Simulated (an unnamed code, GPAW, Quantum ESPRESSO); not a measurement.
## SrVO3: valence-band photoemission

Aim: the valence spectrum of SrVO3 from He I to hard X-rays, and which orbitals make each feature.

Program: unnamed code, Quantum ESPRESSO 7.5 and GPAW 26.7.0. Level of theory: DFT, LDA, plane-wave PAW, default files, scalar-relativistic, in the first sound run; inputs show where later runs differ. Results are calculated unless marked as measured.

Report form: the programs' logs are mostly left out.

## Step 1: Starting point

The structure is cubic, space group Pm-3m (No. 221). The conventional cell has a = 3.841 Å, b = 3.841 Å, c = 3.841 Å, α = 90.00°, β = 90.00°, γ = 90.00°. Nearest to Sr lie 12 O at 2.72 Å. Nearest to V lie 6 O at 1.92 Å. Nearest to O lie 2 V at 1.92 Å and 4 Sr at 2.72 Å. Farther neighbours and most contacts between anions are not listed.

## Step 2: Self-consistent run, DOS and bands

The base run gives the projected DOS, from which the spectra are built. The DOS is taken on a denser mesh than the density.

Input file input.yaml:

```yaml
crystal:
  lattice:
    - [3.8409, 0.0, 0.0]
    - [0.0, 3.8409, 0.0]
    - [0.0, 0.0, 3.8409]
  atoms:
    - { symbol: Sr, position: [0.5, 0.5, 0.5] }
    - { symbol: V, position: [0.0, 0.0, 0.0], spin: 2.0 }
    - { symbol: O, position: [0.0, 0.0, 0.5] }
    - { symbol: O, position: [0.0, 0.5, 0.0] }
    - { symbol: O, position: [0.5, 0.0, 0.0] }
magnetization:
  spin_polarized: true
kpoints:
  mp_grid: { grid: [6, 6, 6] }
  band_path:
    path:
      - [[0.0, 0.0, 0.0], [0.0, 0.5, 0.0], [0.5, 0.5, 0.0], [0.0, 0.0, 0.0], [0.5, 0.5, 0.5], [0.0, 0.5, 0.0]]
      - [[0.5, 0.5, 0.5], [0.5, 0.5, 0.0]]
    npoints: 15
scf:
  occupations: { method: fermi_dirac, width: 0.02 }
  n_extra_bands: 14
hamiltonian:
  xc: lda
  pseudopotentials: { kind: paw }
output:
  forces: true
  stress: true
  dos:
    projected: true
    de: 0.05
    e_range: [-28, 12]
    nscf_kmesh: { grid: [12, 12, 12] }
  fatbands: true
  write_density: true
  write_potential: true
  elf: true
  volumetric_format: npy
```

On the command line:

```sh
$ dft run input.yaml --threads 2 --pin off --max-ram 6144MiB --backend cpu --events-out ev --progress --plain --runs-dir out
```

Elapsed: 30 s, on 2 threads of Arm Neoverse N1, shared host; peak memory 0.41 GiB; 60 s of CPU time.

This step gave:

```yaml
free_energy: -7977.5741 eV
energy_at_zero_smearing: -7977.5727 eV
smearing_term_ts: 0.002815 eV
fermi_energy: 12.06 eV
symmetry_operations: 48
pressure: -10.38 GPa
zero_of_energy: Fermi level
share_of_occupied_states_in_no_projected_shell: 0.0102 of the occupied states in the window
dos_at_the_fermi_level: 1.611 states/eV/cell
```

The electronic bands at the labelled points (eV, zero at the Fermi level; # counts the bands kept):

| point | up #10 | up #11 | up #12 | up #13 | down #10 | down #11 | down #12 | down #13 |
| --- | --- | --- | --- | --- | --- | --- | --- | --- |
| Γ | -1.02 | -1.02 | -1.02 | 1.27 | -1.02 | -1.02 | -1.02 | 1.27 |
| 0.47 of the way | -0.97 | 0.03 | 0.03 | 1.28 | -0.97 | 0.03 | 0.03 | 1.28 |
| X | -0.90 | 0.95 | 0.95 | 1.29 | -0.90 | 0.95 | 0.95 | 1.29 |
| 0.47 of the way | 0.05 | 0.94 | 0.99 | 2.02 | 0.05 | 0.94 | 0.99 | 2.02 |
| M | 0.93 | 0.93 | 1.28 | 2.31 | 0.93 | 0.93 | 1.28 | 2.31 |
| 0.47 of the way | 0.15 | 0.29 | 0.52 | 1.99 | 0.15 | 0.29 | 0.52 | 1.99 |
| Γ | -1.02 | -1.02 | -1.02 | 1.27 | -1.02 | -1.02 | -1.02 | 1.27 |
| 0.47 of the way | 0.34 | 0.44 | 0.44 | 3.33 | 0.34 | 0.44 | 0.44 | 3.33 |
| R | 1.52 | 1.52 | 1.52 | 5.16 | 1.52 | 1.52 | 1.52 | 5.16 |
| 0.47 of the way | 0.72 | 1.11 | 1.14 | 3.70 | 0.72 | 1.11 | 1.14 | 3.70 |
| X | -0.90 | 0.95 | 0.95 | 1.29 | -0.90 | 0.95 | 0.95 | 1.29 |
| jump to R | 1.52 | 1.52 | 1.52 | 5.16 | 1.52 | 1.52 | 1.52 | 5.16 |
| 0.53 of the way | 1.15 | 1.15 | 1.39 | 3.81 | 1.15 | 1.15 | 1.39 | 3.81 |
| M | 0.93 | 0.93 | 1.28 | 2.31 | 0.93 | 0.93 | 1.28 | 2.31 |

Of the projections kept (Sr s, V s, V d, O s, O p, not projected), the largest for each band there; the rest of the weight can lie on other orbitals:

| point | up #10 | up #11 | up #12 | up #13 | down #10 | down #11 | down #12 | down #13 |
| --- | --- | --- | --- | --- | --- | --- | --- | --- |
| Γ | V d 0.98 | V d 0.98 | V d 0.98 | V d 0.82 | V d 0.98 | V d 0.98 | V d 0.98 | V d 0.82 |
| X | V d 1.00 | V d 0.71 | V d 0.71 | V d 0.85 | V d 1.00 | V d 0.71 | V d 0.71 | V d 0.85 |
| M | V d 0.73 | V d 0.73 | V d 0.73 | V d 0.75 | V d 0.73 | V d 0.73 | V d 0.73 | V d 0.75 |
| Γ | V d 0.98 | V d 0.98 | V d 0.98 | V d 0.82 | V d 0.98 | V d 0.98 | V d 0.98 | V d 0.82 |
| R | V d 0.71 | V d 0.71 | V d 0.71 | not projected 0.99 | V d 0.71 | V d 0.71 | V d 0.71 | not projected 0.99 |
| X | V d 1.00 | V d 0.71 | V d 0.71 | V d 0.85 | V d 1.00 | V d 0.71 | V d 0.71 | V d 0.85 |

The DOS has structure finer than the step of the table below, so its rows give means over 1 eV, whole bins alone (the curve runs from -21.2 to 11.9 eV). Peaks (eV: height): total -18.3: 12.6, -16.3: 15.5, -5.3: 11.6, 0.9: 8.72; O 2p -6.8: 3.43, -5.3: 9.72, -4.0: 2.80, -3.2: 5.87; V 3d -18.3: 0.967, -5.3: 1.23, 0.9: 6.38; V 4p* 6.1: 1.91, 6.4: 1.81, 7.1: 2.86, 11.5: 0.490; Sr 4d* 6.1: 1.91, 6.4: 1.81, 7.1: 2.86, 11.5: 0.490.

* holds the states left over by the projection beside any projected weight of its own, shared among the starred shells. The DOS by E, zero at the Fermi level; means over each step; 7 of 10 lines; values in states/eV/cell:

| E (eV) | total | O 2p | V 3d | V 4p* | Sr 4d* | Sr 5s | Sr 5p |
| --- | --- | --- | --- | --- | --- | --- | --- |
| -20 | 0.375 | 0.00201 | 0.00808 | 7.0e-4 | 0 | 0.0280 | 0 |
| -19 | 1.80 | 0.0168 | 0.0341 | 0.0115 | 0 | 0.0741 | 0 |
| -18 | 3.82 | 0.0262 | 0.226 | 0.0323 | 0 | 0.0565 | 0 |
| -17 | 0.259 | 0.0100 | 0.00290 | 4.3e-5 | 0 | 5.5e-5 | 0 |
| -16 | 5.74 | 0.0863 | 0.0272 | 0.00282 | 0 | 0.00161 | 0 |
| -15 | 0 | 0 | 0 | 0 | 0 | 0 | 0 |
| -14 | 0 | 0 | 0 | 0 | 0 | 0 | 0 |
| -13 | 0 | 0 | 0 | 0 | 0 | 0 | 0 |
| -12 | 0 | 0 | 0 | 0 | 0 | 0 | 0 |
| -11 | 0 | 0 | 0 | 0 | 0 | 0 | 0 |
| -10 | 0 | 0 | 0 | 0 | 0 | 0 | 0 |
| -9 | 0 | 0 | 0 | 0 | 0 | 0 | 0 |
| -8 | 0 | 0 | 0 | 0 | 0 | 0 | 0 |
| -7 | 1.83 | 1.33 | 0.352 | 0.00894 | 0.00412 | 0.0292 | 0.00360 |
| -6 | 4.24 | 3.05 | 0.942 | 0.0477 | 0.0237 | 0.0652 | 0.0537 |
| -5 | 4.15 | 3.29 | 0.647 | 0.0769 | 0.0465 | 0.0175 | 0.0476 |
| -4 | 2.48 | 2.14 | 0.191 | 0.0361 | 0.0270 | 0.0339 | 0.0162 |
| -3 | 4.51 | 4.17 | 0.179 | 0.0519 | 0.0445 | 0.0140 | 0.0213 |
| -2 | 0.793 | 0.778 | 0.00239 | 0.00555 | 0.00547 | 3.3e-4 | 4.8e-4 |
| -1 | 0.356 | 0.0285 | 0.323 | 0.00239 | 0.00237 | 1.6e-4 | 1.7e-5 |
| 0 | 1.77 | 0.320 | 1.41 | 0.0159 | 0.0158 | 0.00585 | 4.2e-4 |
| 1 | 3.98 | 0.874 | 2.93 | 0.0521 | 0.0518 | 0.0458 | 0.00104 |
| 2 | 1.12 | 0.129 | 0.842 | 0.0175 | 0.0160 | 6.4e-4 | 2.3e-4 |
| 3 | 0.881 | 0.191 | 0.587 | 0.0159 | 0.0140 | 0.00102 | 3.4e-4 |
| 4 | 1.32 | 0.316 | 0.645 | 0.149 | 0.148 | 0.00316 | 7.4e-4 |
| 5 | 1.88 | 0.353 | 0.504 | 0.438 | 0.437 | 0.0856 | 8.4e-4 |
| 6 | 3.67 | 0.167 | 0.0448 | 1.38 | 1.38 | 0.393 | 0.00615 |
| 7 | 3.90 | 0.128 | 0.0149 | 1.74 | 1.74 | 0.111 | 0.00459 |
| 8 | 1.81 | 0.0739 | 0.00341 | 0.786 | 0.785 | 0.126 | 0.00200 |
| 9 | 0.952 | 0.0635 | 0.00177 | 0.187 | 0.187 | 0.451 | 0.00247 |
| 10 | 0.523 | 0.0313 | 6.6e-4 | 0.115 | 0.114 | 0.235 | 6.0e-4 |
| 11 | 0.842 | 0.0231 | 0.00210 | 0.326 | 0.326 | 0.0660 | 7.4e-4 |

Sums over each group's atoms; a table of it gives point samples, which can step over narrow peaks. The DOS of the group by E, zero at the Fermi level; values in states/eV:

| E (eV) | O3: O 2p | V2: V 3d | Sr1: Sr 5s | Sr1: Sr 5p | V2: V 4s | O3: O 2s | Sr1: Sr 4p |
| --- | --- | --- | --- | --- | --- | --- | --- |
| -20 | 0 | 0 | 0 | 0 | 0 | 0 | 0 |
| -19 | 0.0142 | 0.0308 | 0.0278 | 0 | 0.158 | 0.981 | 0.150 |
| -18 | 0.00755 | 0.152 | 0.0272 | 0 | 0.00166 | 1.98 | 0 |
| -17 | 0 | 0 | 0 | 0 | 0 | 0 | 0 |
| -16 | 0.0849 | 0.0291 | 0.00331 | 0 | 0.00929 | 1.08 | 6.38 |
| -15 | 0 | 0 | 0 | 0 | 0 | 0 | 0 |
| -14 | 0 | 0 | 0 | 0 | 0 | 0 | 0 |
| -13 | 0 | 0 | 0 | 0 | 0 | 0 | 0 |
| -12 | 0 | 0 | 0 | 0 | 0 | 0 | 0 |
| -11 | 0 | 0 | 0 | 0 | 0 | 0 | 0 |
| -10 | 0 | 0 | 0 | 0 | 0 | 0 | 0 |
| -9 | 0 | 0 | 0 | 0 | 0 | 0 | 0 |
| -8 | 0 | 0 | 0 | 0 | 0 | 0 | 0 |
| -7 | 1.40 | 0.261 | 0.0149 | 0.00109 | 0.147 | 0.0101 | 0 |
| -6 | 2.65 | 0.831 | 0.0661 | 0.0439 | 0.0224 | 0.0301 | 0 |
| -5 | 2.13 | 0.563 | 0.0171 | 0.0292 | 0.00593 | 0.0156 | 0 |
| -4 | 2.21 | 0.185 | 0.0537 | 0.0140 | 0.00679 | 0.0338 | 0 |
| -3 | 5.04 | 0.231 | 0.0132 | 0.0241 | 0.00109 | 0.0340 | 0 |
| -2 | 0.419 | 2.2e-4 | 2.1e-5 | 5.5e-5 | 0 | 7.7e-5 | 0 |
| -1 | 0.00551 | 0.148 | 2.3e-5 | 2.2e-6 | 1.5e-6 | 1.5e-5 | 0 |
| 0 | 0.298 | 1.33 | 0.00452 | 3.9e-4 | 4.9e-4 | 0.00231 | 0 |
| 1 | 1.21 | 3.92 | 0.0706 | 0.00149 | 0.00103 | 0.00516 | 0 |
| 2 | 0.123 | 0.828 | 6.3e-4 | 2.6e-4 | 0.00266 | 0.115 | 0 |
| 3 | 0.184 | 0.556 | 0.00101 | 2.9e-4 | 0.00324 | 0.0643 | 0 |
| 4 | 0.315 | 0.642 | 0.00225 | 7.5e-4 | 0.00668 | 0.0555 | 0 |
| 5 | 0.387 | 0.558 | 0.0797 | 7.0e-4 | 0.0138 | 0.0456 | 0 |
| 6 | 0.196 | 0.0436 | 0.495 | 0.00705 | 0.257 | 0.130 | 0 |
| 7 | 0.148 | 0.0172 | 0.0975 | 0.00445 | 0.102 | 0.0400 | 0 |
| 8 | 0.0567 | 0.00313 | 0.124 | 0.00188 | 0.0111 | 0.0207 | 0 |
| 9 | 0.0567 | 0.00154 | 0.399 | 0.00251 | 0.0359 | 0.0249 | 0 |
| 10 | 0.0158 | 2.2e-4 | 0.118 | 2.5e-4 | 0.00738 | 0.00389 | 0 |
| 11 | 0.0227 | 0.00185 | 0.0645 | 7.2e-4 | 0.0854 | 0.00957 | 0 |

Simulated valence spectra by photon energy, shown to 13 eV, since a deeper line would dwarf them at some energies; the 100 % can be that line's tail at the edge; this run's widths, added to any smearing of the DOS itself: Gaussian 0.2 eV, Lorentzian 0.1 eV plus 0.08 an eV of depth. The intensity by binding energy, zero at the Fermi level; values in % of the maximum within 13 eV:

| binding energy (eV) | 21.2 eV | 150 eV | 1486.7 eV | 2984.3 eV | 5414.7 eV |
| --- | --- | --- | --- | --- | --- |
| -1.0 | 1.16 | 1.47 | 3.85 | 5.14 | 4.71 |
| -0.5 | 1.79 | 2.51 | 4.91 | 5.96 | 5.23 |
| 0.0 | 14.1 | 27.2 | 26.3 | 18.8 | 11.0 |
| 0.5 | 18.4 | 36.9 | 34.6 | 23.7 | 13.1 |
| 1.0 | 6.76 | 11.2 | 12.9 | 11.4 | 8.16 |
| 1.5 | 5.79 | 5.83 | 8.72 | 9.49 | 7.77 |
| 2.0 | 19.0 | 16.3 | 18.2 | 16.4 | 11.5 |
| 2.5 | 54.8 | 46.0 | 45.4 | 36.1 | 22.3 |
| 3.0 | 95.3 | 82.4 | 81.8 | 64.4 | 39.4 |
| 3.5 | 80.6 | 71.1 | 73.7 | 60.6 | 39.5 |
| 4.0 | 55.3 | 51.2 | 56.4 | 49.3 | 34.7 |
| 4.5 | 49.4 | 49.3 | 52.8 | 44.6 | 30.3 |
| 5.0 | 72.3 | 73.6 | 74.9 | 60.0 | 38.6 |
| 5.5 | 95.8 | 97.9 | 98.5 | 78.3 | 50.2 |
| 6.0 | 73.2 | 79.5 | 83.4 | 70.3 | 49.3 |
| 6.5 | 60.2 | 66.9 | 73.0 | 65.5 | 49.7 |
| 7.0 | 34.8 | 37.6 | 46.8 | 47.6 | 39.7 |
| 7.5 | 12.1 | 13.3 | 22.6 | 27.0 | 24.1 |
| 8.0 | 5.79 | 6.64 | 16.8 | 22.7 | 21.2 |
| 8.5 | 3.52 | 4.30 | 15.7 | 22.9 | 21.9 |
| 9.0 | 2.42 | 3.20 | 16.2 | 24.6 | 23.8 |
| 9.5 | 1.78 | 2.61 | 17.5 | 27.3 | 26.7 |
| 10.0 | 1.37 | 2.29 | 19.5 | 31.1 | 30.5 |
| 10.5 | 1.10 | 2.13 | 22.2 | 35.9 | 35.5 |
| 11.0 | 0.898 | 2.09 | 25.9 | 42.4 | 42.0 |
| 11.5 | - | 2.14 | 30.9 | 50.9 | 50.6 |
| 12.0 | - | 2.30 | 37.7 | 62.5 | 62.3 |
| 12.5 | - | 2.58 | 47.3 | 78.9 | 78.7 |

Maxima picked by a test of local sharpness, so broad peaks and shoulders can be missing; peaks within 0.45 eV of a curve's cut are left out. Valence peaks, by row:

| photon energy (eV) | binding energy (eV) | height (% of the maximum within 13 eV) | main shell | its share (%) |
| --- | --- | --- | --- | --- |
| 21.2 | 5.4 | 98.83 | O 2p | 86.08 |
| 21.2 | 3.15 | 100 | O 2p | 95.11 |
| 21.2 | 0.2 | 22.26 | V 3d | 73.43 |
| 150 | 18.35 | 52.2 | O 2s | 84.81 |
| 150 | 16.2 | 32.88 | Sr 4p | 58.44 |
| 150 | 5.4 | 100 | O 2p | 68.23 |
| 150 | 3.15 | 87.02 | O 2p | 87.66 |
| 150 | 0.25 | 44.21 | V 3d | 89.19 |
| 1487 | 18.3 | 533.4 | O 2s | 67.75 |
| 1487 | 16.15 | 1046 | Sr 4p | 90.73 |
| 1487 | 5.4 | 100 | O 2p | 56.32 |
| 1487 | 3.15 | 87.13 | O 2p | 72.27 |
| 1487 | 0.25 | 40.84 | V 3d | 80.47 |
| 2984 | 18.25 | 773.9 | O 2s | 60.44 |
| 2984 | 16.15 | 1805 | Sr 4p | 93.01 |
| 2984 | 5.45 | 78.88 | O 2p | 47 |
| 2984 | 3.2 | 69.18 | O 2p | 60.15 |
| 2984 | 0.25 | 27.41 | V 3d | 67.51 |
| 5415 | 18.25 | 720.7 | O 2s | 56.35 |
| 5415 | 16.15 | 1828 | Sr 4p | 93.99 |
| 5415 | 6.35 | 49.96 | O 2p | 22.02 |
| 5415 | 5.5 | 50.22 | O 2p | 34.33 |
| 5415 | 3.2 | 43.01 | O 2p | 46 |
| 5415 | 0.25 | 14.68 | V 3d | 50.02 |

Shapes are the site's partial DOS without matrix elements, which overweights lines from ligand s bands. The intensity by emission energy less the core level's binding energy, zero at the Fermi level; read off at these points; values in % of the unpolarised maximum:

| emission energy less the core level's binding energy (eV) | V L-alpha | O K |
| --- | --- | --- |
| -21.00 | 1.75 | 0.227 |
| -20.50 | 2.55 | 0.278 |
| -20.00 | 3.92 | 0.360 |
| -19.50 | 6.07 | 0.475 |
| -19.00 | 9.05 | 0.604 |
| -18.50 | 11.7 | 0.703 |
| -18.27 | 12.0 | 0.723 |
| -18.00 | 11.3 | 0.731 |
| -17.50 | 8.17 | 0.783 |
| -17.00 | 5.58 | 0.997 |
| -16.50 | 4.31 | 1.28 |
| -16.00 | 3.45 | 1.28 |
| -15.50 | 2.57 | 0.990 |
| -15.00 | 1.87 | 0.734 |
| -14.50 | 1.48 | 0.616 |
| -14.00 | 1.27 | 0.584 |
| -13.50 | 1.18 | 0.598 |
| -13.00 | 1.15 | 0.642 |
| -12.50 | 1.18 | 0.711 |
| -12.00 | 1.26 | 0.806 |
| -11.50 | 1.39 | 0.933 |
| -11.00 | 1.59 | 1.10 |
| -10.50 | 1.88 | 1.34 |
| -10.00 | 2.31 | 1.67 |
| -9.50 | 2.98 | 2.16 |
| -9.00 | 4.07 | 2.96 |
| -8.50 | 6.06 | 4.40 |
| -8.00 | 10.5 | 7.68 |
| -7.50 | 22.6 | 16.9 |
| -7.00 | 50.0 | 36.8 |
| -6.50 | 82.6 | 58.8 |
| -6.00 | 98.6 | 77.0 |
| -5.78 | 100.0 | 84.6 |
| -5.50 | 96.9 | 90.4 |
| -5.00 | 77.4 | 78.5 |
| -4.50 | 52.2 | 61.9 |
| -4.00 | 36.4 | 68.0 |
| -3.50 | 30.8 | 91.1 |
| -3.18 | 28.0 | 99.9 |
| -3.00 | 25.0 | 97.3 |
| -2.50 | 14.2 | 66.9 |
| -2.00 | 8.57 | 30.4 |
| -1.50 | 13.8 | 10.4 |
| -1.00 | 45.6 | 5.54 |
| -0.50 | 87.9 | 5.61 |
| -0.38 | 90.6 | 5.64 |
| 0.00 | 68.1 | 4.60 |
| 0.50 | 20.2 | 2.25 |
| 1.00 | 5.07 | 1.36 |

Sums over each group's atoms; left-over states aren't shared out by site. Site centres, by row:

| group | element | shell | occupied states | centre of occupied part (eV) | centre up to the window's top (eV) |
| --- | --- | --- | --- | --- | --- |
| Sr1 | Sr | 5s | 0.3217 | -12.13 | 4.405 |
| Sr1 | Sr | 4p | 5.831 | -16.39 | -16.39 |
| Sr1 | Sr | 5p | 0.143 | -5.014 | -3.547 |
| V2 | V | 4s | 0.4198 | -15.14 | -1.921 |
| V2 | V | 3d | 3.493 | -5.285 | -0.6548 |
| O3 | O | 2s | 5.325 | -18.01 | -15.97 |
| O3 | O | 2p | 15.03 | -4.625 | -3.465 |

Window up to 11.9 eV. Shell moments, by row:

| element | shell | occupied states an atom | centre of occupied part (eV) | rms width of occupied part (eV) | centre up to the window's top (eV) | rms width up to the window's top (eV) |
| --- | --- | --- | --- | --- | --- | --- |
| Sr | 5s | 0.3217 | -12.13 | 6.885 | 4.405 | 8.284 |
| Sr | 4p | 5.831 | -16.39 | 0.7568 | -16.39 | 0.7568 |
| Sr | 5p | 0.143 | -5.014 | 1.061 | -3.547 | 4.085 |
| V | 4s | 0.4198 | -15.14 | 6.006 | -1.921 | 12.25 |
| V | 4p* | 0.2821 | -6.832 | 5.331 | 6.437 | 3.747 |
| V | 3d | 3.493 | -5.285 | 4.582 | -0.6548 | 4.536 |
| O | 2s | 1.775 | -18.01 | 2.125 | -15.97 | 6.869 |
| O | 2p | 5.011 | -4.625 | 1.883 | -3.465 | 3.455 |
| Sr | 4d* | 0.159 | -4.186 | 1.455 | 6.807 | 2.679 |

Table of broadened DOS, unweighted empty DOS by E, zero at the Fermi level; read off at these points:

| E (eV) | broadened DOS, unweighted empty DOS (states/eV/cell) |
| --- | --- |
| -0.50 | 0.0220 |
| 0.00 | 1.01 |
| 0.50 | 3.20 |
| 0.88 | 5.03 |
| 1.00 | 4.79 |
| 1.50 | 1.61 |
| 2.00 | 1.12 |
| 2.50 | 1.12 |
| 3.00 | 0.856 |
| 3.50 | 1.05 |
| 4.00 | 1.32 |
| 4.50 | 1.52 |
| 5.00 | 1.89 |
| 5.50 | 2.43 |
| 6.00 | 3.96 |
| 6.18 | 4.13 |
| 6.50 | 3.81 |
| 7.00 | 4.05 |
| 7.18 | 4.25 |
| 7.50 | 3.56 |
| 8.00 | 1.67 |
| 8.50 | 0.761 |
| 9.00 | 0.906 |
| 9.38 | 1.17 |
| 9.50 | 1.11 |
| 10.00 | 0.382 |
| 10.50 | 0.500 |
| 11.00 | 0.829 |

Electrostatic potential energy in the ac plane at fractional y = 0.000, with atoms of V and O within 0.2 Å of it. With pseudopotentials it is smooth inside the atoms' cores, unlike the true potential.

Values in eV, 14 rows by 14 columns, each cell a mean:
```
-16 -19 -20  -5   4 -15 -31 -35 -28  -7   4 -10 -21 -18
-21 -21 -14   2   9   1 -14 -19 -11   6   8  -3 -18 -21
-13  -9   1   9  12  13  10   8  11  13  12   7  -3 -10
  2   5  10  13  14  15  15  15  15  15  14  12   8   4
-13  -4  10  14  15  15  15  15  15  15  15  13   6  -7
-33 -26  -2  13  15  15  14  14  14  15  15  11 -11 -28
-37 -32 -10  12  15  14  14  14  14  15  15   8 -19 -35
-35 -28  -5  13  15  14  14  14  14  15  15  10 -14 -31
-21 -12   7  14  15  15  14  14  15  15  15  13   1 -15
  1   6  10  13  14  15  15  15  15  15  14  12   9   4
 -8  -4   5  10  13  14  13  12  13  14  13   9   2  -5
-21 -19  -9   5  10   7  -5 -10  -2  10  10   1 -14 -20
-17 -20 -19  -4   6 -12 -28 -32 -26  -4   5  -9 -21 -19
-13 -17 -21  -8   1 -21 -35 -37 -33 -13   2 -13 -21 -16
```
Columns run along a (3.8 Å; values clipped at the 3rd and 97th percentile), rows up along c (3.8 Å). Atoms in or near the plane, at fractional coordinates: V at (0.00, 0.00), O at (0.00, 0.50), O at (0.50, 0.00).

Valence density in the ac plane at fractional y = 0.000, with atoms of V and O within 0.2 Å of it. It is the smooth field of the valence electrons, not physical close to the nuclei.

Ten even steps from '_' (0 e/Å³) to '@' (15 e/Å³), each cell a mean:
```
%%++..____..----::..____::**
--::________......______..::
____________________________
____________________________
....______________________..
--::____________________..::
==--..__________________..--
--::..__________________..--
::..______________________..
____________________________
____________________________
::..________....__________..
**==..____..::--::..____::++
@@**::____::--==--..____--%%
```
Columns run along a (3.8 Å), rows up along c (3.8 Å). Atoms in or near the plane, at fractional coordinates: V at (0.00, 0.00), O at (0.00, 0.50), O at (0.50, 0.00).

ELF in the ac plane at fractional y = 0.000, with atoms of V and O within 0.2 Å of it. It is the smooth field of the valence electrons, not physical close to the nuclei.

Ten even steps from '_' (0.02) to '@' (0.81), each cell a mean:
```
@@@@**::**@@%%**%%@@==::##@@
%%##==..++@@@@@@@@%%--..++##
--::....--##%%@@%%++::....::
====--....::++++==::..::--==
@@@@%%==..__......__::++%%@@
##@@@@##--________..==%%@@%%
--##@@%%==________..++@@@@**
**%%@@%%--________..++%%@@%%
@@@@@@++::__________::##@@@@
****==::..::--==--....--++**
::::....::++%%%%##==......::
**++::..==@@@@@@@@%%--..==**
@@@@++::**@@%%##@@@@==::##@@
%%@@**::**@@**--##@@==--%%@@
```
Columns run along a (3.8 Å), rows up along c (3.8 Å). Atoms in or near the plane, at fractional coordinates: V at (0.00, 0.00), O at (0.00, 0.50), O at (0.50, 0.00).

The spectra weight each projected shell by its atomic cross section (Dirac–Hartree–Slater) and angular factor, for unpolarised light with the analyser at 54.7° from the beam. Broadening, on top of any smearing of the DOS itself: a Gaussian of 0.2 eV and a Lorentzian of 0.1 eV plus 0.08 times the binding energy (full widths), Fermi edge at 300 K. Curves are cut 10 eV under the photon energy, above any shell that the free atom's threshold puts out of reach, or at the lower edge of the window: 11.2 eV at 21.2 eV, 21.2 eV at 150 eV, 21.2 eV at 1486.7 eV, 21.2 eV at 2984.3 eV and 21.2 eV at 5414.7 eV. A star in tables and legends marks shells that hold the states left over by the projection (1.0 % of the filled ones), a stand-in for orbitals that the files don't project on. Dipole terms alone, which is rough above 3 keV; no background, satellites or final-state effects.

(Part 1 of 2 ends here.)

[Logs are printed without paths, hosts, clocks, repeated set-up lines and the standing remarks that a program may print on its own settings, such as how far it seeks lower states.]

[Hosts, paths, dates, database ids (printed as entryN), source tags and the programs' standing remarks are cut or masked in the printed files.]

[Maps of the electrostatic potential energy from the unnamed code leave out the sawtooth potential of an applied field or a dipole correction, so their vacuum need not be flat; work functions include it.]

[Peak lists hold at most the 14 tallest peaks of each spectrum; further lines can be left out.]
